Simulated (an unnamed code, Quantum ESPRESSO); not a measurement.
# Ta(110), 5 layers: vacuum level and surface dipole, part 4 of 5

Wanted: work functions and the surface dipole of Ta(110), 5 layers at several levels.

Quantum ESPRESSO 7.5; plane-wave DFT, PBE, GBRV ultrasoft pseudopotentials; geometry and cross-check by the unnamed code with PAW datasets.

So far. Step 8 (Ground state: open boundaries by the effective …): The upper level is 4.774 eV against 4.775 eV from the periodic run.

### 9. Self-consistent run: revPBE, GBRV ultrasoft

Next, another level on the same atoms.

Level of this step: plane-wave DFT, revPBE, GBRV ultrasoft pseudopotentials made under PBE (Quantum ESPRESSO 7.5). input_dft overrides the functional of the files.

gbrv-revpbe.in

```
&control
  prefix = 'gbrv-revpbe'
  outdir = './out'
  pseudo_dir = './pseudo'
  calculation = 'scf'
  tprnfor = .true.
/
&system
  ibrav = 0
  nat = 5
  ntyp = 1
  ecutwfc = 40
  ecutrho = 200
  input_dft = 'revpbe'
  occupations = 'smearing'
  smearing = 'mv'
  degauss = 0.02
/
&electrons
  conv_thr = 1e-07
  mixing_beta = 0.4
  electron_maxstep = 120
  mixing_mode = 'local-TF'
/
ATOMIC_SPECIES
  Ta  180.9479  ta_pbe_v1.uspp.F.UPF
CELL_PARAMETERS angstrom
  2.34052344570000 -1.65500000000000 0.00000000000000
  2.34052344570000 1.65500000000000 0.00000000000000
  0.00000000000000 0.00000000000000 25.36209378290000
ATOMIC_POSITIONS crystal
  Ta  -0.000000000000 -0.000000000000 0.318252509839
  Ta  0.500000000000 0.500000000000 0.406981886804
  Ta  0.000000000000 0.000000000000 0.500000000000
  Ta  0.500000000000 0.500000000000 0.593018104240
  Ta  0.000000000000 0.000000000000 0.681747536348
K_POINTS automatic
  10 10 1 0 0 0
```

Launch:

```
$ OMP_NUM_THREADS=1 mpirun -n 4 pw.x -nk 4 -in gbrv-revpbe.in > gbrv-revpbe.out
```

The program printed:

```text
[banner, memory and clock lines left out]
Program PWSCF v.7.5 starts
[citation notice left out]

[...]
Message from routine setup:
[...]
bravais-lattice index     =            0
     lattice parameter (alat)  =       5.4170  a.u.
     unit-cell volume          =    1325.9364 (a.u.)^3
     number of atoms/cell      =            5
     number of atomic types    =            1
     number of electrons       =        65.00
     number of Kohn-Sham states=           40
     kinetic-energy cutoff     =      40.0000  Ry
     charge density cutoff     =     200.0000  Ry
     scf convergence threshold =      1.0E-07
     mixing beta               =       0.4000
     number of iterations used =            8  local-TF  mixing
     Exchange-correlation= REVPBE
                           (   1   4   4   4   0   0   0)

[...]
PseudoPot. # 1 for Ta read from file:
     ./pseudo/ta_pbe_v1.uspp.F.UPF
     Pseudo is Ultrasoft + core correction, Zval = 13.0
     Generated by new atomic code, or converted to UPF format
     Using radial grid of  921 points,  7 beta functions with:
                l(1) =   0
                l(2) =   0
                l(3) =   1
                l(4) =   1
                l(5) =   2
                l(6) =   2
                l(7) =   3
     Q(r) pseudized with  6 coefficients,  rinner =    1.300   1.300   1.300
                                                       1.300   1.300   1.300
                                                       1.300

     atomic species   valence    mass     pseudopotential
     Ta               13.00   180.94790     Ta( 1.00)

      8 Sym. Ops., with inversion, found

[...]
number of k points=    31  Marzari-Vanderbilt smearing, width (Ry)=  0.0200
[...]
Dense  grid:    63339 G-vectors     FFT dimensions: (  25,  25, 216)

     Smooth grid:    45245 G-vectors     FFT dimensions: (  24,  24, 200)

     Initial potential from superposition of free atoms

     starting charge      64.9944, renormalised to      65.0000

     negative rho (up, down):  4.673E-01 0.000E+00
     Starting wfcs are   65 randomized atomic wfcs

     Self-consistent Calculation

     iteration #  1     ecut=    40.00 Ry     beta= 0.40
     Davidson diagonalization with overlap
     ethr =  1.00E-02,  avg # of iterations =  2.0

     negative rho (up, down):  4.718E-01 0.000E+00

     total energy              =    -709.46580808 Ry
     estimated scf accuracy    <       4.97494036 Ry

     iteration #  2     ecut=    40.00 Ry     beta= 0.40
[...]
negative rho (up, down):  4.780E-01 0.000E+00

[...]
total energy              =    -709.39724973 Ry
     estimated scf accuracy    <       1.29182460 Ry

     iteration #  3     ecut=    40.00 Ry     beta= 0.40
[...]
negative rho (up, down):  4.820E-01 0.000E+00

[...]
total energy              =    -709.42155504 Ry
     estimated scf accuracy    <       0.12301272 Ry

     iteration #  4     ecut=    40.00 Ry     beta= 0.40
[...]
negative rho (up, down):  4.851E-01 0.000E+00

[...]
total energy              =    -709.42716266 Ry
     estimated scf accuracy    <       0.34156341 Ry

     iteration #  5     ecut=    40.00 Ry     beta= 0.40
[...]
negative rho (up, down):  4.854E-01 0.000E+00

[...]
total energy              =    -709.43360991 Ry
     estimated scf accuracy    <       0.04745578 Ry

     iteration #  6     ecut=    40.00 Ry     beta= 0.40
[...]
negative rho (up, down):  4.880E-01 0.000E+00

[...]
total energy              =    -709.43184813 Ry
     estimated scf accuracy    <       0.08493787 Ry

[...]
iteration # 12     ecut=    40.00 Ry     beta= 0.40
[...]
negative rho (up, down):  4.893E-01 0.000E+00

[...]
total energy              =    -709.42814362 Ry
     estimated scf accuracy    <       0.00007339 Ry

     iteration # 13     ecut=    40.00 Ry     beta= 0.40
[...]
negative rho (up, down):  4.879E-01 0.000E+00

[...]
total energy              =    -709.42817303 Ry
     estimated scf accuracy    <       0.00001510 Ry

     iteration # 14     ecut=    40.00 Ry     beta= 0.40
[...]
negative rho (up, down):  4.880E-01 0.000E+00

[...]
total energy              =    -709.42817493 Ry
     estimated scf accuracy    <       0.00001292 Ry

     iteration # 15     ecut=    40.00 Ry     beta= 0.40
[...]
negative rho (up, down):  4.879E-01 0.000E+00

[...]
End of self-consistent calculation

          k = 0.0000 0.0000 0.0000 (  5747 PWs)   bands (ev):

   -61.3792 -61.3792 -61.0562 -61.0123 -60.9818 -28.2206 -28.1574 -27.7703
   -27.5125 -27.5080 -27.3668 -27.2855 -27.2855 -27.2472 -27.1076 -27.0996
   -27.0118 -27.0095 -27.0092 -26.9669  -1.4195  -0.6250   0.5874   1.4615
     1.7825   4.6925   4.9150   5.5734   5.7672   5.8478   6.2535   6.5722
     6.6354   6.7399   7.0282   7.1350   7.5443   7.8687   9.4483   9.5108

          k = 0.0612 0.0866 0.0000 (  5713 PWs)   bands (ev):

   -61.3736 -61.3736 -61.0494 -61.0073 -60.9784 -28.1949 -28.1432 -27.7878
   -27.5810 -27.5391 -27.3861 -27.3267 -27.3258 -27.2527 -27.1752 -27.0790
   -27.0787 -27.0411 -27.0321 -26.9958  -1.0989  -0.3199   0.8844   1.7813
     2.1070   4.7456   4.9428   5.5750   5.6168   5.7363   6.2110   6.4105
     6.4210   6.6690   7.0337   7.0858   7.2730   8.1277   9.2148   9.2743

[...]
the Fermi energy is     6.2019 ev

!    total energy              =    -709.42817579 Ry
     estimated scf accuracy    <       0.00000010 Ry
     smearing contrib. (-TS)   =       0.00269429 Ry
     internal energy E=F+TS    =    -709.43087008 Ry

     The total energy is F=E-TS. E is the sum of the following terms:
     one-electron contribution =   -4696.43552541 Ry
     hartree contribution      =    2350.69011006 Ry
     xc contribution           =    -211.31038192 Ry
     ewald contribution        =    1847.62492719 Ry

     convergence has been achieved in  15 iterations

     negative rho (up, down):  4.879E-01 0.000E+00

     Forces acting on atoms (cartesian axes, Ry/au):

     atom    1 type  1   force =     0.00000000    0.00000000   -0.00324810
     atom    2 type  1   force =     0.00000000    0.00000000   -0.00072708
     atom    3 type  1   force =     0.00000000    0.00000000    0.00000000
     atom    4 type  1   force =     0.00000000    0.00000000    0.00072708
     atom    5 type  1   force =     0.00000000    0.00000000    0.00324810

     Total force =     0.004707     Total SCF correction =     0.001688
     SCF correction compared to forces is large: reduce conv_thr to get better values

[...]
```

Numbers from this step:

* free energy: -9652.2621 eV
* Fermi energy: 6.202 eV

### 10. Electrostatic potential

gbrv-revpbe.pot.in

```
&inputpp
  prefix = 'gbrv-revpbe'
  outdir = './out'
  filplot = 'gbrv-revpbe.pot.dat'
  plot_num = 11
/
```

Launch:

```
$ OMP_NUM_THREADS=1 mpirun -n 4 pp.x -in gbrv-revpbe.pot.in > gbrv-revpbe.pot.out
```

Numbers from this step:

| Item | Value |
| --- | --- |
| work function of the upper face | 4.683 eV |
| slope of the potential above | 0.001053 eV/Å |
| upper vacuum line continued to the top atoms, over the Fermi level | 4.677 eV |
| work function of the lower face | 4.683 eV |
| slope of the potential below | -7.61e-4 eV/Å |
| lower vacuum line continued to the bottom atoms, over the Fermi level | 4.679 eV |

The upper face goes from 4.775 eV (PBE, GBRV) to 4.683 eV, a change of -0.092 eV.

### 11. Self-consistent run: PBE, SSSP efficiency

Level of this step: plane-wave DFT, PBE, SSSP efficiency pseudopotentials (Quantum ESPRESSO 7.5).

sssp-pbe.in is the input of step 9 with these lines changed:

```diff
@@ -1,3 +1,3 @@
 &control
-  prefix = 'gbrv-revpbe'
+  prefix = 'sssp-pbe'
   outdir = './out'
@@ -11,5 +11,4 @@
   ntyp = 1
-  ecutwfc = 40
-  ecutrho = 200
-  input_dft = 'revpbe'
+  ecutwfc = 45
+  ecutrho = 360
   occupations = 'smearing'
@@ -25,3 +24,3 @@
 ATOMIC_SPECIES
-  Ta  180.9479  ta_pbe_v1.uspp.F.UPF
+  Ta  180.9479  Ta_pbe_v1.uspp.F.UPF
 CELL_PARAMETERS angstrom
```

Launch:

```
$ OMP_NUM_THREADS=1 mpirun -n 4 pw.x -nk 4 -in sssp-pbe.in > sssp-pbe.out
```

The program printed:

```text
[banner, memory and clock lines left out]
Program PWSCF v.7.5 starts
[citation notice left out]

[...]
Message from routine setup:
[...]
bravais-lattice index     =            0
     lattice parameter (alat)  =       5.4170  a.u.
     unit-cell volume          =    1325.9364 (a.u.)^3
     number of atoms/cell      =            5
     number of atomic types    =            1
     number of electrons       =        65.00
     number of Kohn-Sham states=           40
     kinetic-energy cutoff     =      45.0000  Ry
     charge density cutoff     =     360.0000  Ry
     scf convergence threshold =      1.0E-07
     mixing beta               =       0.4000
     number of iterations used =            8  local-TF  mixing
     Exchange-correlation= SLA  PW   PBE  PBE
                           (   1   4   3   4   0   0   0)

[...]
PseudoPot. # 1 for Ta read from file:
     ./pseudo/Ta_pbe_v1.uspp.F.UPF
     Pseudo is Ultrasoft + core correction, Zval = 13.0
     Generated by new atomic code, or converted to UPF format
     Using radial grid of  921 points,  7 beta functions with:
                l(1) =   0
                l(2) =   0
                l(3) =   1
                l(4) =   1
                l(5) =   2
                l(6) =   2
                l(7) =   3
     Q(r) pseudized with  6 coefficients,  rinner =    1.300   1.300   1.300
                                                       1.300   1.300   1.300
                                                       1.300

     atomic species   valence    mass     pseudopotential
     Ta               13.00   180.94790     Ta( 1.00)

      8 Sym. Ops., with inversion, found

[...]
number of k points=    31  Marzari-Vanderbilt smearing, width (Ry)=  0.0200
[...]
Dense  grid:   152985 G-vectors     FFT dimensions: (  36,  36, 300)

     Smooth grid:    54103 G-vectors     FFT dimensions: (  24,  24, 216)

     Initial potential from superposition of free atoms

     starting charge      64.9944, renormalised to      65.0000

     negative rho (up, down):  4.705E-01 0.000E+00
     Starting wfcs are   65 randomized atomic wfcs

     Self-consistent Calculation

     iteration #  1     ecut=    45.00 Ry     beta= 0.40
     Davidson diagonalization with overlap
     ethr =  1.00E-02,  avg # of iterations =  2.0

     negative rho (up, down):  4.765E-01 0.000E+00

     total energy              =    -709.27579070 Ry
     estimated scf accuracy    <       4.96371895 Ry

     iteration #  2     ecut=    45.00 Ry     beta= 0.40
[...]
negative rho (up, down):  4.836E-01 0.000E+00

[...]
total energy              =    -709.20616871 Ry
     estimated scf accuracy    <       1.27880554 Ry

     iteration #  3     ecut=    45.00 Ry     beta= 0.40
[...]
negative rho (up, down):  4.878E-01 0.000E+00

[...]
total energy              =    -709.22987811 Ry
     estimated scf accuracy    <       0.12397709 Ry

     iteration #  4     ecut=    45.00 Ry     beta= 0.40
[...]
negative rho (up, down):  4.913E-01 0.000E+00

[...]
total energy              =    -709.23503924 Ry
     estimated scf accuracy    <       0.35291898 Ry

     iteration #  5     ecut=    45.00 Ry     beta= 0.40
[...]
negative rho (up, down):  4.912E-01 0.000E+00

[...]
total energy              =    -709.24145268 Ry
     estimated scf accuracy    <       0.05392864 Ry

     iteration #  6     ecut=    45.00 Ry     beta= 0.40
[...]
negative rho (up, down):  4.941E-01 0.000E+00

[...]
total energy              =    -709.23903089 Ry
     estimated scf accuracy    <       0.09723126 Ry

[...]
iteration # 13     ecut=    45.00 Ry     beta= 0.40
[...]
negative rho (up, down):  4.936E-01 0.000E+00

[...]
total energy              =    -709.23653660 Ry
     estimated scf accuracy    <       0.00001305 Ry

     iteration # 14     ecut=    45.00 Ry     beta= 0.40
[...]
negative rho (up, down):  4.936E-01 0.000E+00

[...]
total energy              =    -709.23654143 Ry
     estimated scf accuracy    <       0.00000438 Ry

     iteration # 15     ecut=    45.00 Ry     beta= 0.40
[...]
negative rho (up, down):  4.936E-01 0.000E+00

[...]
total energy              =    -709.23654168 Ry
     estimated scf accuracy    <       0.00000011 Ry

     iteration # 16     ecut=    45.00 Ry     beta= 0.40
[...]
negative rho (up, down):  4.936E-01 0.000E+00

[...]
End of self-consistent calculation

          k = 0.0000 0.0000 0.0000 (  6761 PWs)   bands (ev):

   -61.3861 -61.3861 -61.0641 -61.0200 -60.9893 -28.2520 -28.1865 -27.8013
   -27.5422 -27.5376 -27.3971 -27.3125 -27.3124 -27.2773 -27.1372 -27.1285
   -27.0409 -27.0379 -27.0377 -26.9962  -1.4932  -0.6974   0.5151   1.3864
     1.7018   4.6063   4.8297   5.4869   5.6813   5.7561   6.1661   6.4865
     6.5550   6.6501   6.9542   7.0453   7.4925   7.7814   9.3569   9.4192

          k = 0.0612 0.0866 0.0000 (  6767 PWs)   bands (ev):

   -61.3805 -61.3804 -61.0572 -61.0150 -60.9859 -28.2260 -28.1726 -27.8192
   -27.6113 -27.5694 -27.4168 -27.3540 -27.3532 -27.2832 -27.2051 -27.1080
   -27.1079 -27.0700 -27.0612 -27.0249  -1.1721  -0.3918   0.8127   1.7070
     2.0269   4.6602   4.8584   5.4897   5.5332   5.6462   6.1246   6.3220
     6.3444   6.5870   6.9447   7.0242   7.1865   8.0401   9.1247   9.1835

[...]
the Fermi energy is     6.1249 ev

!    total energy              =    -709.23654174 Ry
     estimated scf accuracy    <       0.00000003 Ry
     smearing contrib. (-TS)   =       0.00254782 Ry
     internal energy E=F+TS    =    -709.23908956 Ry

     The total energy is F=E-TS. E is the sum of the following terms:
     one-electron contribution =   -4696.38052537 Ry
     hartree contribution      =    2350.59147836 Ry
     xc contribution           =    -211.07496975 Ry
     ewald contribution        =    1847.62492719 Ry

     convergence has been achieved in  16 iterations

     negative rho (up, down):  4.936E-01 0.000E+00

     Forces acting on atoms (cartesian axes, Ry/au):

     atom    1 type  1   force =     0.00000000    0.00000000    0.00202951
     atom    2 type  1   force =     0.00000000    0.00000000   -0.00119864
     atom    3 type  1   force =     0.00000000    0.00000000    0.00000000
     atom    4 type  1   force =     0.00000000    0.00000000    0.00119864
     atom    5 type  1   force =     0.00000000    0.00000000   -0.00202951

     Total force =     0.003333     Total SCF correction =     0.000317

[...]
```

This step gave:

* free energy: -9649.6547 eV
* Fermi energy: 6.125 eV

### 12. Electrostatic potential

sssp-pbe.pot.in

```
&inputpp
  prefix = 'sssp-pbe'
  outdir = './out'
  filplot = 'sssp-pbe.pot.dat'
  plot_num = 11
/
```

Launch:

```
$ OMP_NUM_THREADS=1 mpirun -n 4 pp.x -in sssp-pbe.pot.in > sssp-pbe.pot.out
```

This step gave:

| Item | Value |
| --- | --- |
| work function of the upper face | 4.770 eV |
| slope of the potential above | 8.20e-4 eV/Å |
| upper vacuum line continued to the top atoms, over the Fermi level | 4.766 eV |
| work function of the lower face | 4.770 eV |
| slope of the potential below | -5.65e-4 eV/Å |
| lower vacuum line continued to the bottom atoms, over the Fermi level | 4.767 eV |

The upper face goes from 4.775 eV (PBE, GBRV) to 4.770 eV, a change of -0.005 eV; the files are those of the first run, so only the cutoffs change.

(Part 4 of 5 ends here.)

[Logs are printed without paths, hosts, clocks, repeated set-up lines and the standing remarks that a program may print on its own settings, such as how far it seeks lower states.]

[Hosts, paths, dates, database ids (printed as entryN), source tags and the programs' standing remarks are cut or masked in the printed files.]

[Maps of the electrostatic potential energy from the unnamed code leave out the sawtooth potential of an applied field or a dipole correction, so their vacuum need not be flat; planar profiles and work functions include it.]
